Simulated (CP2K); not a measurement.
# Near-edge X-ray absorption of 1,1,1-trifluoroethane by TDDFT

Wanted: line positions and strengths at the C K and F K edges of 1,1,1-trifluoroethane.

Method: linear-response TDDFT with core-valence separation, all-electron GAPW, in CP2K 2026.2.

This is a report of a sequence of runs, with most program output left out.

## 1. Starting point

Bond lengths: C1–C2 1.504 Å, C2–F3 1.350 Å, C2–F4 1.350 Å, C2–F5 1.350 Å, C1–H6 1.094 Å, C1–H7 1.094 Å, C1–H8 1.094 Å. Angles: C1–C2–F3 111.0°, C1–C2–F4 111.0°, C1–C2–F5 111.0°, F3–C2–F4 108.0°, F3–C2–F5 108.0°, F4–C2–F5 108.0°, C2–C1–H6 110.6°, C2–C1–H7 110.6°, C2–C1–H8 110.6°, H6–C1–H7 108.3°, H6–C1–H8 108.3°, H7–C1–H8 108.3°.

## 2. Geometry

The start structure is a rough guess, built from the bonding pattern.

run.inp

```
&GLOBAL
  PROJECT mol
  RUN_TYPE GEO_OPT
  PRINT_LEVEL LOW
  PREFERRED_DIAG_LIBRARY SCALAPACK
&END GLOBAL
&MOTION
  &GEO_OPT
    OPTIMIZER BFGS
    MAX_ITER 60
    MAX_FORCE 6.0E-4
    MAX_DR 6.0E-3
    RMS_DR 3.0E-3
  &END GEO_OPT
&END MOTION
&FORCE_EVAL
  &DFT
    BASIS_SET_FILE_NAME BASIS_MOLOPT_UZH
    POTENTIAL_FILE_NAME POTENTIAL_UZH
    CHARGE 0
    &MGRID
      CUTOFF 320
      REL_CUTOFF 40
    &END MGRID
    &SCF
      EPS_SCF 1.0E-6
      MAX_SCF 60
    &END SCF
    &XC
      &XC_FUNCTIONAL PBE
      &END XC_FUNCTIONAL
    &END XC
  &END DFT
  &SUBSYS
    &CELL
      ABC 10 10 10
      PERIODIC XYZ
    &END CELL
    &TOPOLOGY
      &CENTER_COORDINATES
      &END CENTER_COORDINATES
    &END TOPOLOGY
    &COORD
      C     0.774900   -0.146300    0.019000
      C    -0.702900    0.132700   -0.017200
      F    -1.320000   -0.651900   -0.925500
      F    -0.943200    1.419100   -0.347100
      F    -1.267700   -0.100600    1.186100
      H     0.963100   -1.190000    0.286800
      H     1.269200    0.492500    0.756700
      H     1.226700    0.044600   -0.958800
    &END COORD
    &KIND C
      BASIS_SET TZV2P-MOLOPT-PBE-GTH-q4
      POTENTIAL GTH-PBE-q4
    &END KIND
    &KIND F
      BASIS_SET TZV2P-MOLOPT-PBE-GTH-q7
      POTENTIAL GTH-PBE-q7
    &END KIND
    &KIND H
      BASIS_SET TZV2P-MOLOPT-PBE-GTH-q1
      POTENTIAL GTH-PBE-q1
    &END KIND
  &END SUBSYS
&END FORCE_EVAL
```

Launch:

```sh
OMP_NUM_THREADS=2 cp2k.psmp -i run.inp -o run.out
```

It took 52 s on 2 threads of Arm Neoverse V2, shared host; peak memory 0.59 GiB; 97 s of CPU time.

The optimisation converged. Bond lengths (Å): C1–C2 1.504, C2–F3 1.372, C2–F4 1.369, C2–F5 1.369, C–H 1.095.

## 3. C K edge, PBEh(45%), aug-cc-pVDZ

One atom of each bonding pattern is excited: C1 (bonded to C and 3 H) and C2 (bonded to C and 3 F).

run.inp

```
&GLOBAL
  PROJECT mol
  RUN_TYPE ENERGY
  PRINT_LEVEL LOW
  PREFERRED_DIAG_LIBRARY SCALAPACK
&END GLOBAL
&FORCE_EVAL
  &DFT
    BASIS_SET_FILE_NAME EMSL_BASIS_SETS
    POTENTIAL_FILE_NAME POTENTIAL
    AUTO_BASIS RI_XAS MEDIUM
    CHARGE 0
    &MGRID
      CUTOFF 300
      REL_CUTOFF 50
      NGRIDS 5
    &END MGRID
    &QS
      METHOD GAPW
    &END QS
    &POISSON
      PERIODIC NONE
      PSOLVER WAVELET
    &END POISSON
    &SCF
      SCF_GUESS ATOMIC
      EPS_SCF 1.0E-07
      MAX_SCF 60
    &END SCF
    &XC
      &XC_FUNCTIONAL
        &HYB_GGA_XC_PBEH
          _BETA 0.45
        &END HYB_GGA_XC_PBEH
      &END XC_FUNCTIONAL
      &HF
        FRACTION 0.45
        &MEMORY
          MAX_MEMORY 3600
        &END MEMORY
      &END HF
    &END XC
    &XAS_TDP
      &DONOR_STATES
        DEFINE_EXCITED BY_INDEX
        ATOM_LIST 1 2
        STATE_TYPES 1s 1s
        N_SEARCH 5
        LOCALIZE
      &END DONOR_STATES
      TAMM_DANCOFF T
      N_EXCITED 30
      GRID C 150 200
      &KERNEL
        RI_REGION 3
        &XC_FUNCTIONAL
          &HYB_GGA_XC_PBEH
            _BETA 0.45
          &END HYB_GGA_XC_PBEH
        &END XC_FUNCTIONAL
        &EXACT_EXCHANGE
          FRACTION 0.45
        &END EXACT_EXCHANGE
      &END KERNEL
    &END XAS_TDP
    &LOCALIZE
    &END LOCALIZE
  &END DFT
  &SUBSYS
    &CELL
      ABC 11 11 11
      PERIODIC NONE
    &END CELL
    &TOPOLOGY
      &CENTER_COORDINATES
      &END CENTER_COORDINATES
    &END TOPOLOGY
    &COORD
      C     0.796100   -0.146368    0.015090
      C    -0.683311    0.122534   -0.018758
      F    -1.344025   -0.656108   -0.934566
      F    -0.961271    1.424017   -0.338513
      F    -1.267166   -0.116385    1.195904
      H     0.969910   -1.192741    0.288252
      H     1.258936    0.508378    0.762000
      H     1.230826    0.056673   -0.969408
    &END COORD
    &KIND C
      BASIS_SET aug-cc-pVDZ
      POTENTIAL ALL
    &END KIND
    &KIND F
      BASIS_SET aug-cc-pVDZ
      POTENTIAL ALL
    &END KIND
    &KIND H
      BASIS_SET aug-cc-pVDZ
      POTENTIAL ALL
    &END KIND
  &END SUBSYS
&END FORCE_EVAL
```

Elapsed: 31 s, on 2 threads; peak memory 1.3 GiB; 55 s of CPU time.

142 basis functions. The leading line of an atom is its first one with 35 % of the strongest within 2.5 eV of its lowest line over the strength cut. The first lines with a strength over 0.0015, states within 0.01 eV together:

```
                    atom  energy (eV)  states  strength, one atom
C1 (bonded to C and 3 H)       284.45       1              0.0071
                               285.13       2              0.0517
                               285.88       1              0.0043
                               286.84       1              0.0136
                               288.00       2              0.0223
                               288.45       1              0.0181
                               288.65       2              0.0151
C2 (bonded to C and 3 F)       290.01       1              0.0889
                               290.04       1              0.0887
                               291.32       1              0.0117
                               291.94       1              0.0380
                               293.25       1              0.0192
                               293.99       2              0.0100
                               294.57       1              0.0031
```

On this uncorrected scale the thresholds (GW2X ionisation energy less its shift, from the run below) lie at C1 286.8 and C2 293.1 eV; lines above them are discretised continuum.

Broadened with Gaussians of full width 0.5 eV, alike atoms added (oscillator strength per eV; rows of zeros left out):

```
E (eV)    sum     C1     C2
284.00  0.001  0.001  0.000
284.25  0.009  0.009  0.000
284.50  0.014  0.014  0.000
284.75  0.024  0.024  0.000
285.00  0.080  0.080  0.000
285.25  0.084  0.084  0.000
285.50  0.024  0.024  0.000
285.75  0.008  0.008  0.000
286.00  0.007  0.007  0.000
286.25  0.003  0.003  0.000
286.50  0.009  0.009  0.000
286.75  0.026  0.026  0.000
287.00  0.020  0.020  0.000
287.25  0.004  0.004  0.000
287.50  0.004  0.004  0.000
287.75  0.022  0.022  0.000
288.00  0.047  0.047  0.000
288.25  0.048  0.048  0.000
288.50  0.058  0.058  0.000
288.75  0.038  0.038  0.000
289.00  0.009  0.009  0.000
289.25  0.001  0.001  0.000
289.50  0.016  0.000  0.016
289.75  0.146  0.000  0.146
290.00  0.331  0.000  0.331
290.25  0.189  0.000  0.189
290.50  0.029  0.002  0.027
290.75  0.008  0.007  0.002
291.00  0.014  0.007  0.007
291.25  0.023  0.002  0.021
291.50  0.028  0.004  0.023
291.75  0.067  0.017  0.050
292.00  0.087  0.018  0.069
292.25  0.031  0.005  0.027
292.50  0.007  0.002  0.005
292.75  0.022  0.018  0.004
293.00  0.075  0.056  0.019
293.25  0.096  0.060  0.036
293.50  0.052  0.033  0.019
293.75  0.021  0.009  0.012
294.00  0.020  0.001  0.019
294.25  0.011  0.000  0.011
294.50  0.007  0.000  0.007
294.75  0.008  0.001  0.007
```

## 4. GW2X correction, C K edge

Changed: GW2X switched on. The orbitals of the earlier run with this functional and basis are copied in, so most of the SCF is skipped.

Edit run.inp of step 3 so:

```diff
@@ -25,3 +25,3 @@
     &SCF
-      SCF_GUESS ATOMIC
+      SCF_GUESS RESTART
       EPS_SCF 1.0E-07
@@ -64,2 +64,4 @@
       &END KERNEL
+      &GW2X
+      &END GW2X
     &END XAS_TDP
```

The job ended after 16 s (2 threads; peak memory 1.3 GiB; 27 s of CPU time).

The closing ENERGY line (-375.849 Ha) differs from the SCF total energy (-377.252 Ha); it is printed after the GW2X step and isn't used here.

Against PBEh(45%) in aug-cc-pVDZ, the leading lines move by +6.75 eV (C1, to 291.88) and +7.10 eV (C2, to 297.11).

```
atom  GW2X shift (eV)  core ionisation energy (eV)  leading line (eV)  term value (eV)
  C1             6.75                       293.56             291.88             1.68
  C2             7.10                       300.22             297.11             3.11
```

## 5. F K edge, PBEh(45%), aug-cc-pVDZ

One atom of each bonding pattern is excited: F3 (bonded to C), counted 3 times.

Edit run.inp of step 4 so:

```diff
@@ -45,4 +45,4 @@
         DEFINE_EXCITED BY_INDEX
-        ATOM_LIST 1 2
-        STATE_TYPES 1s 1s
+        ATOM_LIST 3
+        STATE_TYPES 1s
         N_SEARCH 5
@@ -52,3 +52,3 @@
       N_EXCITED 30
-      GRID C 150 200
+      GRID F 150 200
       &KERNEL
@@ -64,4 +64,2 @@
       &END KERNEL
-      &GW2X
-      &END GW2X
     &END XAS_TDP
```

Elapsed: 11 s, on 2 threads; peak memory 1.3 GiB; 18 s of CPU time.

142 basis functions. The leading line of an atom is its first one with 35 % of the strongest within 2.5 eV of its lowest line over the strength cut. The first lines with a strength over 0.0015, states within 0.01 eV together:

```
                     atom  energy (eV)  states  strength, one atom
F3 (bonded to C), 3 alike       684.29       1              0.0338
                                685.14       1              0.0074
                                686.02       1              0.0018
                                686.06       1              0.0024
                                686.35       1              0.0019
                                686.48       1              0.0065
                                686.98       1              0.0046
```

On this uncorrected scale the thresholds (GW2X ionisation energy less its shift, from the run below) lie at F3 686.7 eV; lines above them are discretised continuum.

Broadened with Gaussians of full width 0.5 eV, alike atoms added (oscillator strength per eV; rows of zeros left out):

```
E (eV)    sum
683.75  0.008
684.00  0.076
684.25  0.187
684.50  0.116
684.75  0.026
685.00  0.034
685.25  0.036
685.50  0.011
685.75  0.010
686.00  0.028
686.25  0.045
686.50  0.049
686.75  0.035
687.00  0.043
687.25  0.034
687.50  0.010
687.75  0.005
688.00  0.008
688.25  0.012
688.50  0.016
688.75  0.013
689.00  0.018
689.25  0.031
689.50  0.026
689.75  0.019
690.00  0.028
690.25  0.042
690.50  0.023
690.75  0.012
691.00  0.018
691.25  0.010
691.50  0.005
691.75  0.009
692.00  0.007
692.25  0.005
692.50  0.009
692.75  0.021
693.00  0.019
693.25  0.012
693.50  0.011
693.75  0.007
694.00  0.003
694.25  0.003
694.50  0.006
```

## 6. GW2X correction, F K edge

Changed: GW2X switched on. The orbitals of the earlier run with this functional and basis are copied in, so most of the SCF is skipped.

Edit run.inp of step 5 so:

```diff
@@ -64,2 +64,4 @@
       &END KERNEL
+      &GW2X
+      &END GW2X
     &END XAS_TDP
```

Elapsed: 11 s, on 2 threads; peak memory 1.3 GiB.

The closing ENERGY line (-375.849 Ha) differs from the SCF total energy (-377.252 Ha); it is printed after the GW2X step and isn't used here.

Against PBEh(45%) in aug-cc-pVDZ, the leading line moves by +6.55 eV, to 690.84 eV.

```
atom  GW2X shift (eV)  core ionisation energy (eV)  leading line (eV)  term value (eV)
  F3             6.56                       693.27             690.84             2.43
```

## 7. Another functional, C K edge

Changed: functional from PBEh(45%) to PBEh(60%).

Edit run.inp of step 3 so:

```diff
@@ -32,3 +32,3 @@
         &HYB_GGA_XC_PBEH
-          _BETA 0.45
+          _BETA 0.60
         &END HYB_GGA_XC_PBEH
@@ -36,3 +36,3 @@
       &HF
-        FRACTION 0.45
+        FRACTION 0.6
         &MEMORY
@@ -57,3 +57,3 @@
           &HYB_GGA_XC_PBEH
-            _BETA 0.45
+            _BETA 0.60
           &END HYB_GGA_XC_PBEH
@@ -61,3 +61,3 @@
         &EXACT_EXCHANGE
-          FRACTION 0.45
+          FRACTION 0.6
         &END EXACT_EXCHANGE
```

Run time: 32 s. Hardware: 2 threads; peak memory 1.3 GiB.

Against PBEh(45%) in aug-cc-pVDZ, the leading lines move by +4.47 eV (C1, to 289.60) and +3.62 eV (C2, to 293.63); the strength of C1's goes from 0.0517 to 0.0751. The next line of C1 over the strength cut lies 0.97 eV higher, against 0.75.

## 8. Another functional, F K edge

Changed: functional from PBEh(45%) to BHandHLYP.

Edit run.inp of step 5 so:

```diff
@@ -25,3 +25,3 @@
     &SCF
-      SCF_GUESS RESTART
+      SCF_GUESS ATOMIC
       EPS_SCF 1.0E-07
@@ -31,8 +31,7 @@
       &XC_FUNCTIONAL
-        &HYB_GGA_XC_PBEH
-          _BETA 0.45
-        &END HYB_GGA_XC_PBEH
+        &HYB_GGA_XC_BHANDHLYP
+        &END HYB_GGA_XC_BHANDHLYP
       &END XC_FUNCTIONAL
       &HF
-        FRACTION 0.45
+        FRACTION 0.5
         &MEMORY
@@ -56,8 +55,7 @@
         &XC_FUNCTIONAL
-          &HYB_GGA_XC_PBEH
-            _BETA 0.45
-          &END HYB_GGA_XC_PBEH
+          &HYB_GGA_XC_BHANDHLYP
+          &END HYB_GGA_XC_BHANDHLYP
         &END XC_FUNCTIONAL
         &EXACT_EXCHANGE
-          FRACTION 0.45
+          FRACTION 0.5
         &END EXACT_EXCHANGE
```

It took 27 s on 2 threads; peak memory 1.3 GiB; 48 s of CPU time.

Against PBEh(45%) in aug-cc-pVDZ, the leading line moves by +2.91 eV, to 687.20 eV; the strength of F3's goes from 0.0338 to 0.0362. The next line of F3 over the strength cut lies 1.02 eV higher, against 0.85.

## 9. GW2X on another functional, C K edge

Changed: functional from PBEh(45%) to PBEh(60%) and GW2X switched on. The orbitals of the earlier run with this functional and basis are copied in, so most of the SCF is skipped.

Edit run.inp of step 3 so:

```diff
@@ -25,3 +25,3 @@
     &SCF
-      SCF_GUESS ATOMIC
+      SCF_GUESS RESTART
       EPS_SCF 1.0E-07
@@ -32,3 +32,3 @@
         &HYB_GGA_XC_PBEH
-          _BETA 0.45
+          _BETA 0.60
         &END HYB_GGA_XC_PBEH
@@ -36,3 +36,3 @@
       &HF
-        FRACTION 0.45
+        FRACTION 0.6
         &MEMORY
@@ -57,3 +57,3 @@
           &HYB_GGA_XC_PBEH
-            _BETA 0.45
+            _BETA 0.60
           &END HYB_GGA_XC_PBEH
@@ -61,5 +61,7 @@
         &EXACT_EXCHANGE
-          FRACTION 0.45
+          FRACTION 0.6
         &END EXACT_EXCHANGE
       &END KERNEL
+      &GW2X
+      &END GW2X
     &END XAS_TDP
```

The job ended after 16 s (2 threads; peak memory 1.3 GiB).

The closing ENERGY line (-375.856 Ha) differs from the SCF total energy (-377.263 Ha); it is printed after the GW2X step and isn't used here.

Against PBEh(45%) in aug-cc-pVDZ, the leading lines move by +5.82 eV (C1, to 290.95) and +5.36 eV (C2, to 295.37). The next line of C1 over the strength cut lies 0.97 eV higher, against 0.75.

```
atom  GW2X shift (eV)  core ionisation energy (eV)  leading line (eV)  term value (eV)
  C1             1.35                       293.72             290.95             2.77
  C2             1.75                       300.59             295.37             5.22
```

## 10. GW2X on another functional, F K edge

Changed: functional from PBEh(45%) to BHandHLYP and GW2X switched on. The orbitals of the earlier run with this functional and basis are copied in, so most of the SCF is skipped.

Edit run.inp of step 5 so:

```diff
@@ -31,8 +31,7 @@
       &XC_FUNCTIONAL
-        &HYB_GGA_XC_PBEH
-          _BETA 0.45
-        &END HYB_GGA_XC_PBEH
+        &HYB_GGA_XC_BHANDHLYP
+        &END HYB_GGA_XC_BHANDHLYP
       &END XC_FUNCTIONAL
       &HF
-        FRACTION 0.45
+        FRACTION 0.5
         &MEMORY
@@ -56,10 +55,11 @@
         &XC_FUNCTIONAL
-          &HYB_GGA_XC_PBEH
-            _BETA 0.45
-          &END HYB_GGA_XC_PBEH
+          &HYB_GGA_XC_BHANDHLYP
+          &END HYB_GGA_XC_BHANDHLYP
         &END XC_FUNCTIONAL
         &EXACT_EXCHANGE
-          FRACTION 0.45
+          FRACTION 0.5
         &END EXACT_EXCHANGE
       &END KERNEL
+      &GW2X
+      &END GW2X
     &END XAS_TDP
```

Elapsed: 12 s, on 2 threads; peak memory 1.3 GiB.

The closing ENERGY line (-375.850 Ha) differs from the SCF total energy (-377.454 Ha); it is printed after the GW2X step and isn't used here.

Against PBEh(45%) in aug-cc-pVDZ, the leading line moves by +5.79 eV, to 690.08 eV. The next line of F3 over the strength cut lies 1.02 eV higher, against 0.85.

```
atom  GW2X shift (eV)  core ionisation energy (eV)  leading line (eV)  term value (eV)
  F3             2.87                       693.07             690.08             2.99
```

## 11. Another basis, C K edge

Changed: basis from aug-cc-pVDZ to 6-311G**.

Edit run.inp of step 3 so:

```diff
@@ -88,3 +88,3 @@
     &KIND C
-      BASIS_SET aug-cc-pVDZ
+      BASIS_SET 6-311G**
       POTENTIAL ALL
@@ -92,3 +92,3 @@
     &KIND F
-      BASIS_SET aug-cc-pVDZ
+      BASIS_SET 6-311G**
       POTENTIAL ALL
@@ -96,3 +96,3 @@
     &KIND H
-      BASIS_SET aug-cc-pVDZ
+      BASIS_SET 6-311G**
       POTENTIAL ALL
```

Wall time 19 s (2 threads); peak memory 1.1 GiB.

Against PBEh(45%) in aug-cc-pVDZ, the leading line moves by -0.18 eV, to 289.83 eV; the strength of C2's goes from 0.0889 to 0.0931. For C1 the rule picks another line of the list in the two runs, so no shift is given.

```
                    atom  energy (eV)  states  strength, one atom
C1 (bonded to C and 3 H)       284.75       1              0.0154
                               285.14       1              0.0351
                               285.15       1              0.0353
                               286.99       1              0.0213
C2 (bonded to C and 3 F)       289.83       1              0.0931
                               289.86       1              0.0929
                               292.01       1              0.0591
                               292.56       1              0.0202
```

## 12. The C K edge level by level

```
           level  exact exchange (%)  C1 (eV)  C2 (eV)
       PBEh(45%)                  45  285.13*   290.01
       PBEh(60%)                  60  289.60*   293.63
PBEh(45%) + GW2X                  45  291.88*   297.11
PBEh(60%) + GW2X                  60  290.95*   295.37
```

Leading lines; a star marks one with a weaker line over the strength cut below it.

## 13. The F K edge level by level

```
           level  exact exchange (%)  F3 (eV)
       PBEh(45%)                  45   684.29
       BHandHLYP                  50   687.20
PBEh(45%) + GW2X                  45   690.84
BHandHLYP + GW2X                  50   690.08
```

Leading lines.

## 14. Results

| Property | Result |
| --- | --- |
| C 1s ionisation energy, PBEh(45%) + GW2X | C1 293.56 and C2 300.22 eV |
| F 1s ionisation energy, PBEh(45%) + GW2X | F3 693.27 eV |
| C K edge, leading lines, PBEh(45%) + GW2X | C1 291.88 eV and C2 297.11 eV |
| F K edge, leading lines, PBEh(45%) + GW2X | F3 690.84 eV |

In words: With GW2X the ionisation energy of C1 follows the functional less (293.56 and 293.72 eV) than the term value does (1.68 and 2.77 eV). At PBEh(45%) + GW2X the leading lines run from C1 (bonded to C and 3 H) to C2 (bonded to C and 3 F) over 5.23 eV. With GW2X the ionisation energy of F3 follows the functional less (693.27 and 693.07 eV) than the term value does (2.43 and 2.99 eV). At the F K edge the leading line of F3 moves from 684.3 eV (PBEh(45%)) to 687.2 eV (BHandHLYP); with GW2X it lies at 690.8 eV (PBEh(45%)) and 690.1 eV (BHandHLYP). Lines are vertical, at one geometry, with no vibrational structure. GW2X ionisation energies and lines can be off by 1 to 2 eV either way, and a good line position may hide errors that cancel. These values hold no scalar relativity, about 0.1 eV for C 1s. Rydberg lines, and the discretised continuum above threshold, depend on the basis and the box.

[Logs are printed without paths, hosts, clocks, repeated set-up lines and the standing remarks that a program may print on its own settings, such as how far it seeks lower states.]

[Hosts, paths, dates, database ids (printed as entryN), source tags and the programs' standing remarks are cut or masked in the printed files.]
